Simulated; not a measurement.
# Decaying states in the gap of NbTlBr2OF2

Wanted: the relaxed cell of NbTlBr2OF2, its band edges and its decay constants. It is built by putting F for part of the Br in the NbTlBr4O structure of space group C2, with the volume rescaled by atomic radii. The parent structure comes from the Materials Project.

Calculated with an electronic-structure code; PBE DFT, plane waves, PAW files, in the first sound run; inputs show where later runs differ.

Most raw output is cut from this account.

The structure was built from a prototype and need not be the compound's stable phase.

### 1. Set-up

The structure is monoclinic, space group C2 (No. 5). The conventional cell has a = 12.846 Å, b = 3.765 Å, c = 7.230 Å, α = 90.00°, β = 107.00°, γ = 90.00°. Nearest to Nb lie 2 O at 1.65 to 2.11 Å and 2 F at 2.38 Å and 2 Br at 2.38 Å. Tl has 4 F at 3.12 to 3.19 Å and 4 Br at 3.18 to 3.24 Å nearest. Nearest to Br lie 1 Nb at 2.38 Å and 2 Tl at 3.18 to 3.24 Å. Nearest to F lie 1 Nb at 2.38 Å. O has 2 Nb at 1.65 to 2.11 Å nearest. It derives from NbTlBr4O. F for part of the Br in the NbTlBr4O structure of space group C2. Farther neighbours and most contacts between anions are not listed.

### 2. Relaxing the new crystal

The substituted atoms don't fit the parent's cell, so cell and atoms relax together. A small smearing keeps the run stable in case the gap closes on the way.

The input, input.yaml:

```yaml
crystal:
  lattice:
    - [6.4230339026, -1.8825264497, 0.0]
    - [6.4230339026, 1.8825264497, 0.0]
    - [-2.1134746534, 0.0, 6.9142045774]
  atoms:
    - { symbol: Nb, position: [0.443191, 0.556809, 0.5] }
    - { symbol: Tl, position: [0.999687, 0.000313, 0.0] }
    - { symbol: Br, position: [0.65154, 0.62542, 0.799896] }
    - { symbol: F, position: [0.379454, 0.352544, 0.664559] }
    - { symbol: Br, position: [0.37458, 0.34846, 0.200104] }
    - { symbol: F, position: [0.647456, 0.620546, 0.335441] }
    - { symbol: O, position: [0.004792, 0.995208, 0.5] }
kpoints:
  mp_grid: { grid: [6, 6, 4] }
scf:
  occupations: { method: gaussian, width: 0.03 }
hamiltonian:
  xc: pbe
output:
  forces: true
  stress: true
relax:
  f_tol: 0.02
  max_steps: 60
  cell: {}
```

Command:

```console
$ dft run input.yaml --threads 2 --pin off --max-ram 4096MiB --backend cpu --events-out ev --progress --plain --runs-dir out
```

It took 4.2 min on 2 threads of Arm Neoverse V2, shared host; peak memory 0.61 GiB; 8.3 min of CPU time.

Relaxation path (22 of 24):

```tsv
step	energy less that of the first step (eV)	largest force component (eV/Å)	pressure (GPa)	volume (Å³)
1	0.0000	4.8136	4.92	167.21
2	-1.9364	2.2628	1.02	169.87
3	-2.7176	0.8645	4.01	169.62
4	-2.8534	0.2482	0.93	179.07
5	-2.8810	0.2065	-0.06	183.46
6	-2.8934	0.2202	-0.40	182.37
8	-2.9099	0.0736	-0.20	178.78
9	-2.9120	0.0697	0.02	178.47
10	-2.9127	0.0320	-0.01	178.23
11	-2.9127	0.0368	0.02	178.29
12	-2.9124	0.0041	0.00	178.53
13*	-2.9516	0.0130	0.35	178.53
14	-2.9525	0.0191	0.24	180.17
15	-2.9519	0.0893	0.03	183.17
16	-2.9512	0.0797	-0.04	184.00
17	-2.9510	0.0348	-0.01	184.32
19	-2.9508	0.0077	-0.01	184.53
20*	-2.9619	0.0086	0.03	184.53
21	-2.9611	0.0028	0.03	185.86
22	-2.9601	0.0027	0.00	186.69
23	-2.9598	0.0194	0.01	186.94
24*	-2.9636	0.0194	0.02	186.94
```

Relaxation steps marked * repeat the geometry before them on a plane-wave basis chosen anew for their cell, so energy and pressure can jump there. Other such steps can lie between the rows shown.

The run keeps the 2 symmetry operations that it works with, so distortions that break them were not tested.

```tsv
cell as run	before	after	change
a (Å)	6.693	6.879	+2.8 %
b (Å)	6.693	6.879	+2.8 %
c (Å)	7.230	7.122	-1.5 %
α (°)	106.29	100.02	-5.9 %
β (°)	106.29	100.02	-5.9 %
γ (°)	32.67	34.34	+5.1 %
volume (Å³/atom)	23.89	26.71	+11.8 %
```

The atoms that moved most (Å, as changes of fractional coordinates times the final cell):

```tsv
atom	dx	dy	dz	length
F6	-0.571	-0.012	-0.194	0.603
F4	0.571	-0.012	0.194	0.603
Br5	-0.266	-0.012	0.147	0.304
Br3	0.266	-0.012	-0.147	0.304
Tl2	0.000	0.089	0.000	0.089
O7	0.000	-0.024	0.000	0.024
Nb1	0.000	-0.016	0.000	0.016
```

The relaxed structure:

```cif
data_structure
_symmetry_space_group_name_H-M 'P 1'
_symmetry_Int_Tables_number 1
_cell_length_a 6.8789
_cell_length_b 6.8789
_cell_length_c 7.1219
_cell_angle_alpha 100.015
_cell_angle_beta 100.015
_cell_angle_gamma 34.342
_cell_volume 186.94
loop_
_atom_site_label
_atom_site_type_symbol
_atom_site_fract_x
_atom_site_fract_y
_atom_site_fract_z
_atom_site_occupancy
Nb1 Nb 0.44712 0.55288 0.50000 1
Tl2 Tl 0.97783 0.02217 0.00000 1
Br3 Br 0.67170 0.63960 0.77656 1
F4 F 0.42896 0.39604 0.68724 1
Br5 Br 0.36040 0.32830 0.22344 1
F6 F 0.60396 0.57104 0.31276 1
O7 O 0.01073 0.98927 0.50000 1
```

This step gave:

```yaml
free_energy: -23752.9274 eV
fermi_energy: 3.225 eV
pressure: 0.02178 GPa
```

The largest force component on a free atom ends at 0.019 eV/Å.

### 3. Band edges

The energy window and the wavevectors of the next steps follow from the band edges, so these are searched first, off the mesh as well.

The input, input.yaml:

```yaml
crystal:
  lattice:
    - [6.5598672918, -2.0308083211, 0.4036360353]
    - [6.5598672918, 2.0308083211, 0.4036360353]
    - [-1.7239969921, 0.0, 6.9100993414]
  atoms:
    - { symbol: Nb, position: [0.4471196183, 0.5528803817, 0.5] }
    - { symbol: Tl, position: [0.9778274155, 0.0221725845, 0.0] }
    - { symbol: Br, position: [0.6717028512, 0.6396028875, 0.7765644293] }
    - { symbol: F, position: [0.4289599341, 0.396039955, 0.6872371334] }
    - { symbol: Br, position: [0.3603971125, 0.3282971488, 0.2234355707] }
    - { symbol: F, position: [0.603960045, 0.5710400659, 0.3127628666] }
    - { symbol: O, position: [0.0107330234, 0.9892669766, 0.5] }
kpoints:
  mp_grid: { grid: [6, 6, 4] }
  band_path: { path: [VBM, CBM], npoints: 30 }
scf:
  occupations: { method: fixed }
hamiltonian:
  xc: pbe
output:
  eigenvalues: true
  write_potential: true
  write_density: true
  volumetric_format: npy
```

Run time: 67 s. Hardware: 2 threads; peak memory 0.56 GiB; 2.2 min of CPU time.

This step gave:

```yaml
free_energy: -23752.9277 eV
fermi_energy: 1.984 eV
gap_on_the_k_mesh: 2.483 eV
gap_on_path: 2.483 eV, by band count; negative where bands overlap
direct_gap_on_path: 2.693 eV
edge_places_on_path: 0, 0.9478 1/A along the path
```

Electronic bands along the path, in eV, zero at the Fermi level (highest filled level under fixed occupations); v1 is the highest filled band, c1 the lowest empty one:

```tsv
point	v4	v3	v2	v1	c1	c2	c3	c4
VBM	-0.90	-0.36	-0.12	0.00	2.69	2.73	3.40	3.95
halfway	-0.85	-0.71	-0.41	-0.10	2.69	3.27	3.98	4.81
CBM	-0.73	-0.71	-0.63	-0.55	2.48	4.08	4.15	4.62
```

The searched edges give 2.48 eV, as on the mesh.

### 4. Decaying states in the gap, plane (100), k-mesh 4×6×6

This step: PBE DFT, plane waves, PAW files; complex bands by layer matching along the plane's normal.

The same crystal is laid in a cell whose first two vectors span the (100) plane (indices of the standard conventional cell, whose axes can be ordered otherwise than in the bulk input). At fixed energy and wavevector in the plane the solver finds all kz, real and complex. A few wavevectors are listed, (0, 0), (0, -0.5) and (-0.5, 0) in units of the plane's reciprocal vectors; the slowest state needn't be among them.

The input, input.yaml:

```yaml
crystal:
  lattice:
    - [7.121912562, 0.0, 0.0]
    - [0.0, 4.061616642, 0.0]
    - [-1.196311567, 2.030808321, 6.46247782]
  atoms:
    - { symbol: Nb, position: [0.5, 0.4471196183, 0.0] }
    - { symbol: Tl, position: [0.0, 0.9778274155, 0.0] }
    - { symbol: Br, position: [0.7765644293, 0.3603971125, 0.3113057387] }
    - { symbol: F, position: [0.6872371334, 0.603960045, 0.8249998891] }
    - { symbol: Br, position: [0.2234355707, 0.6717028512, 0.6886942613] }
    - { symbol: F, position: [0.3127628666, 0.4289599341, 0.1750001109] }
    - { symbol: O, position: [0.5, 0.0107330234, 0.0] }
kpoints:
  mp_grid: { grid: [4, 6, 6] }
scf:
  occupations: { method: fixed }
hamiltonian:
  xc: pbe
output:
  eigenvalues: true
  transmission:
    leads: [[0, 0]]
    kpoints: [[0.0, 0.0], [0.0, -0.5], [-0.5, 0.0]]
    e_range: [-1.0, 3.48]
    de: 0.11
```

The job ended after 70 s (2 threads; peak memory 0.87 GiB).

This step gave:

```
level to which the leads are filled                       : 1.241 eV from the Fermi level
decay constant at the filling level, zone centre          : 0.5233 Å⁻¹
decay constant at the filling level, slowest listed point : 0.4498 Å⁻¹
```

K parallel (0, 0); values up to 1.5 1/Å, a degenerate pair printed once or twice; energies at which all values exceed this have no row. Im kz of the slowest decaying states against energy, zero at the highest filled level on the SCF mesh:

```tsv
energy (eV)	decay 1 (Å⁻¹)	decay 2 (Å⁻¹)	decay 3 (Å⁻¹)	decay 4 (Å⁻¹)
-1.00	0.167	0.320	0.621	0.777
-0.78	0.196	0.360	0.481	0.764
-0.67	0.332	0.375	0.755	1.13
-0.45	0.255	0.343	0.730	1.14
-0.34	0.0971	0.235	0.713	1.15
-0.12	0.214	0.402	0.452	0.659
-0.01	0.196	0.482	0.508	0.600
0.10	0.304	0.505	0.568	1.17
0.21	0.361	0.524	0.577	1.17
0.43	0.432	0.555	0.584	1.17
0.54	0.456	0.568	0.584	1.17
0.76	0.495	0.575	0.591	1.17
0.98	0.529	0.554	0.614	1.17
1.09	0.538	0.545	0.625	1.16
1.31	0.511	0.563	0.651	1.16
1.42	0.499	0.564	0.665	1.15
1.64	0.478	0.556	0.692	1.14
1.86	0.456	0.538	0.715	1.13
1.97	0.444	0.525	0.724	1.12
2.19	0.416	0.489	0.740	1.11
2.30	0.399	0.463	0.747	1.10
2.52	0.350	0.374	0.759	1.08
2.74	0.235	0.394	0.770	1.05
2.85	0.246	0.301	0.474	0.777
3.07	0.325	0.339	0.561	0.798
3.18	0.318	0.355	0.594	0.852
3.40	0.326	0.335	0.736	0.754
```

K parallel (0, -0.5); values up to 1.5 1/Å, a degenerate pair printed once or twice; energies at which all values exceed this have no row. The Im kz of the slowest decaying states by energy, zero at the highest filled level on the SCF mesh:

```tsv
energy (eV)	decay 1 (Å⁻¹)	decay 2 (Å⁻¹)	decay 3 (Å⁻¹)	decay 4 (Å⁻¹)
-1.00	0.136	0.447	0.801	1.28
-0.78	0.171	0.193	1.02	1.36
-0.56	0.485	0.485	1.23	1.33
-0.34	0.321	0.455	0.755	1.26
-0.12	0.385	0.530	0.786	1.27
-0.01	0.412	0.554	0.795	1.27
0.10	0.437	0.572	0.800	1.27
0.32	0.482	0.596	0.806	1.24
0.54	0.529	0.605	0.806	1.22
0.76	0.591	0.800	1.19	1.27
0.98	0.612	0.787	1.16	1.27
1.20	0.636	0.764	0.764	1.13
1.42	0.674	0.709	0.709	1.09
1.64	0.611	0.612	0.735	1.04
1.86	0.565	0.788	0.788	0.939
2.08	0.529	0.732	0.806	0.957
2.30	0.488	0.698	0.740	1.01
2.52	0.448	0.648	0.657	1.03
2.74	0.516	0.677	1.03	1.31
2.96	0.473	0.725	0.988	1.41
3.18	0.440	0.678	0.779	0.779
3.40	0.407	0.642	0.678	1.14
```

K parallel (-0.5, 0); values up to 1.5 1/Å, a degenerate pair printed once or twice; energies at which all values exceed this have no row. Im kz of the slowest decaying states against energy, zero at the highest filled level on the SCF mesh:

```tsv
energy (eV)	decay 1 (Å⁻¹)	decay 2 (Å⁻¹)	decay 3 (Å⁻¹)	decay 4 (Å⁻¹)
-1.00	0.450	0.647	0.929	1.07
-0.78	0.263	0.321	0.492	0.930
-0.67	0.322	0.363	0.929	1.08
-0.45	0.249	0.343	0.924	1.09
-0.34	0.136	0.337	0.920	1.09
-0.12	0.120	0.158	0.258	0.875
-0.01	0.205	0.226	0.385	0.854
0.10	0.277	0.314	0.450	0.833
0.21	0.337	0.358	0.502	0.811
0.43	0.403	0.407	0.611	0.748
0.54	0.421	0.422	0.689	0.946
0.76	0.440	0.449	0.707	0.933
0.98	0.448	0.463	0.723	0.914
1.09	0.450	0.467	0.731	0.903
1.31	0.448	0.471	0.745	0.875
1.42	0.445	0.470	0.752	0.858
1.64	0.434	0.464	0.766	0.821
1.86	0.417	0.451	0.777	0.780
1.97	0.405	0.442	0.758	0.782
2.19	0.371	0.414	0.709	0.788
2.30	0.347	0.395	0.682	0.789
2.52	0.254	0.324	0.617	0.713
2.74	0.142	0.346	0.504	0.647
2.85	0.230	0.404	0.446	0.622
3.07	0.238	0.460	0.567	0.575
3.18	0.233	0.471	0.551	0.673
3.40	0.306	0.315	0.517	0.576
```

At the listed wavevectors the last open channel is at -0.01 eV and the next at +2.74 eV on the grid. At +1.20 eV, the grid energy nearest the filling level (the middle of the gap on the SCF mesh), the slowest state at the listed wavevectors decays with κ = 0.450 Å⁻¹, its amplitude falling by e over 2.2 Å. Through 1 nm of this crystal that state's transmission falls by exp(−2 × 0.450 Å⁻¹ × 10 Å) = 1.2e-4.

### 5. Decaying states in the gap, plane (001), k-mesh 6×6×4

The same for the (001) plane, at (0, 0), (-0.5, 0) and (0, -0.5), to see how the decay depends on direction.

The input, input.yaml:

```yaml
crystal:
  lattice:
    - [4.061616642, 0.0, 0.0]
    - [2.030808321, 6.57227365, 0.0]
    - [0.0, -1.296359043, 7.002934511]
  atoms:
    - { symbol: Nb, position: [0.4471196183, 0.0, 0.5] }
    - { symbol: Tl, position: [0.9778274155, 0.0, 0.0] }
    - { symbol: Br, position: [0.3603971125, 0.3113057387, 0.7765644293] }
    - { symbol: F, position: [0.603960045, 0.8249998891, 0.6872371334] }
    - { symbol: Br, position: [0.6717028512, 0.6886942613, 0.2234355707] }
    - { symbol: F, position: [0.4289599341, 0.1750001109, 0.3127628666] }
    - { symbol: O, position: [0.0107330234, 0.0, 0.5] }
kpoints:
  mp_grid: { grid: [6, 6, 4] }
scf:
  occupations: { method: fixed }
hamiltonian:
  xc: pbe
output:
  eigenvalues: true
  transmission:
    leads: [[0, 0]]
    kpoints: [[0.0, 0.0], [-0.5, 0.0], [0.0, -0.5]]
    e_range: [-1.0, 3.48]
    de: 0.07
```

Elapsed: 90 s, on 2 threads; peak memory 0.89 GiB; 2.4 min of CPU time.

This step gave:

```
decay constant at the filling level, zone centre          : 0.3611 Å⁻¹
decay constant at the filling level, slowest listed point : 0.3611 Å⁻¹
```

K parallel (0, 0); values up to 1.5 1/Å, a degenerate pair printed once or twice; energies at which all values exceed this have no row. Table of Im kz of the slowest decaying states by energy, zero at the highest filled level on the SCF mesh:

```tsv
energy (eV)	decay 1 (Å⁻¹)	decay 2 (Å⁻¹)	decay 3 (Å⁻¹)	decay 4 (Å⁻¹)
-1.00	0.281	0.717	0.830	0.875
-0.79	0.178	0.334	0.586	0.857
-0.65	0.295	0.352	0.434	0.874
-0.44	0.210	0.272	0.459	0.896
-0.30	0.110	0.186	0.515	0.896
-0.09	0.0349	0.204	0.573	0.893
-0.02	0.117	0.183	0.589	0.892
0.05	0.171	0.272	0.604	0.891
0.26	0.251	0.373	0.643	0.886
0.40	0.282	0.409	0.666	0.882
0.61	0.314	0.444	0.698	0.874
0.82	0.336	0.465	0.729	0.864
0.96	0.347	0.475	0.751	0.855
1.17	0.358	0.484	0.813	0.964
1.31	0.363	0.486	0.82	0.959
1.52	0.368	0.486	0.833	0.945
1.66	0.369	0.482	0.846	0.930
1.87	0.368	0.472	0.879	0.890
2.08	0.362	0.455	0.830	0.929
2.22	0.353	0.437	0.747	0.829
2.43	0.321	0.394	0.574	0.866
2.57	0.235	0.335	0.478	0.863
2.78	0.252	0.393	0.407	0.840
2.92	0.295	0.344	0.379	0.476
3.13	0.311	0.353	0.365	0.539
3.27	0.273	0.311	0.372	0.581
3.48	0.225	0.303	0.546	0.569
```

K parallel (-0.5, 0); values up to 1.5 1/Å, a degenerate pair printed once or twice; energies at which all values exceed this have no row. Table of Im kz of the slowest decaying states by energy, zero at the highest filled level on the SCF mesh:

```tsv
energy (eV)	decay 1 (Å⁻¹)	decay 2 (Å⁻¹)	decay 3 (Å⁻¹)	decay 4 (Å⁻¹)
-1.00	0.148	0.180	0.588	0.736
-0.79	0.257	0.536	0.790	0.860
-0.65	0.0544	0.266	0.465	0.796
-0.44	0.359	0.393	0.800	0.818
-0.30	0.317	0.379	0.574	0.796
-0.09	0.326	0.384	0.739	0.778
-0.02	0.350	0.389	0.769	0.772
0.05	0.370	0.392	0.766	0.788
0.26	0.401	0.417	0.751	0.804
0.40	0.405	0.440	0.743	0.813
0.61	0.406	0.469	0.732	0.825
0.82	0.404	0.492	0.724	0.834
0.96	0.400	0.505	0.719	0.838
1.17	0.392	0.522	0.712	0.843
1.31	0.383	0.531	0.708	0.846
1.52	0.367	0.544	0.701	0.847
1.66	0.353	0.552	0.698	0.846
1.87	0.325	0.563	0.692	0.843
2.08	0.284	0.575	0.689	0.837
2.22	0.243	0.584	0.689	0.830
2.43	0.122	0.599	0.696	0.813
2.57	0.602	0.712	0.806	0.806
2.78	0.145	0.578	0.738	0.745
2.92	0.260	0.552	0.665	0.740
3.13	0.436	0.515	0.587	0.720
3.27	0.424	0.536	0.545	0.696
3.48	0.420	0.487	0.521	0.651
```

K parallel (0, -0.5); values up to 1.5 1/Å, a degenerate pair printed once or twice; energies at which all values exceed this have no row. Table of Im kz of the slowest decaying states by energy, zero at the highest filled level on the SCF mesh:

```tsv
energy (eV)	decay 1 (Å⁻¹)	decay 2 (Å⁻¹)	decay 3 (Å⁻¹)	decay 4 (Å⁻¹)
-1.00	0.164	0.441	0.506	0.807
-0.79	0.238	0.317	0.366	0.806
-0.65	0.282	0.352	0.804	0.978
-0.44	0.186	0.347	0.800	1.02
-0.30	0.116	0.166	0.454	0.796
-0.09	0.0930	0.219	0.556	0.790
-0.02	0.166	0.198	0.578	0.787
0.05	0.203	0.211	0.598	0.784
0.26	0.279	0.320	0.645	0.775
0.40	0.306	0.360	0.671	0.767
0.61	0.334	0.400	0.707	0.750
0.82	0.354	0.426	0.734	1.12
0.96	0.363	0.438	0.737	1.12
1.17	0.374	0.449	0.737	1.12
1.31	0.378	0.453	0.736	1.12
1.52	0.382	0.454	0.731	1.12
1.66	0.383	0.451	0.709	0.742
1.87	0.381	0.441	0.682	0.745
2.08	0.374	0.424	0.653	0.738
2.22	0.365	0.406	0.630	0.727
2.43	0.343	0.361	0.586	0.700
2.57	0.299	0.309	0.540	0.675
2.78	0.223	0.296	0.393	0.622
2.92	0.258	0.418	0.458	0.575
3.13	0.268	0.461	0.504	1.03
3.27	0.274	0.406	0.464	0.517
3.48	0.178	0.375	0.504	0.559
```

At the listed wavevectors the last open channel is at -0.02 eV and the next at +2.50 eV on the grid. At +1.24 eV, the grid energy nearest the filling level (the middle of the gap on the SCF mesh), the slowest state at the listed wavevectors decays with κ = 0.361 Å⁻¹, its amplitude falling by e over 2.8 Å; the first such run, plane (100), gave 0.450 Å⁻¹.

### 6. Band edges at another level, cutoff 1320 eV

This step: PBE DFT, plane waves, norm-conserving files.

The edges again with norm-conserving files, at the same atoms. Against that run the cutoff is 1320 eV against 420.

The input, input.yaml:

```yaml
crystal:
  lattice:
    - [6.5598672918, -2.0308083211, 0.4036360353]
    - [6.5598672918, 2.0308083211, 0.4036360353]
    - [-1.7239969921, 0.0, 6.9100993414]
  atoms:
    - { symbol: Nb, position: [0.4471196183, 0.5528803817, 0.5] }
    - { symbol: Tl, position: [0.9778274155, 0.0221725845, 0.0] }
    - { symbol: Br, position: [0.6717028512, 0.6396028875, 0.7765644293] }
    - { symbol: F, position: [0.4289599341, 0.396039955, 0.6872371334] }
    - { symbol: Br, position: [0.3603971125, 0.3282971488, 0.2234355707] }
    - { symbol: F, position: [0.603960045, 0.5710400659, 0.3127628666] }
    - { symbol: O, position: [0.0107330234, 0.9892669766, 0.5] }
kpoints:
  mp_grid: { grid: [6, 6, 4] }
  band_path: { path: [VBM, CBM], npoints: 30 }
scf:
  occupations: { method: fixed }
hamiltonian:
  xc: pbe
  pseudopotentials: { kind: nc }
output:
  eigenvalues: true
```

The job ended after 7.8 min (2 threads; peak memory 1.8 GiB).

Numbers from this step:

* free energy: -6704.6958 eV
* Fermi energy: 2.062 eV
* gap on the k-mesh: 2.478 eV
* gap on path: 2.478 eV, by band count; negative where bands overlap
* direct gap on path: 2.688 eV

(Part 1 of 2 ends here.)

[Logs are printed without paths, hosts, clocks, repeated set-up lines and the standing remarks that a program may print on its own settings, such as how far it seeks lower states.]

[Hosts, paths, dates, database ids (printed as entryN), source tags and the programs' standing remarks are cut or masked in the printed files.]
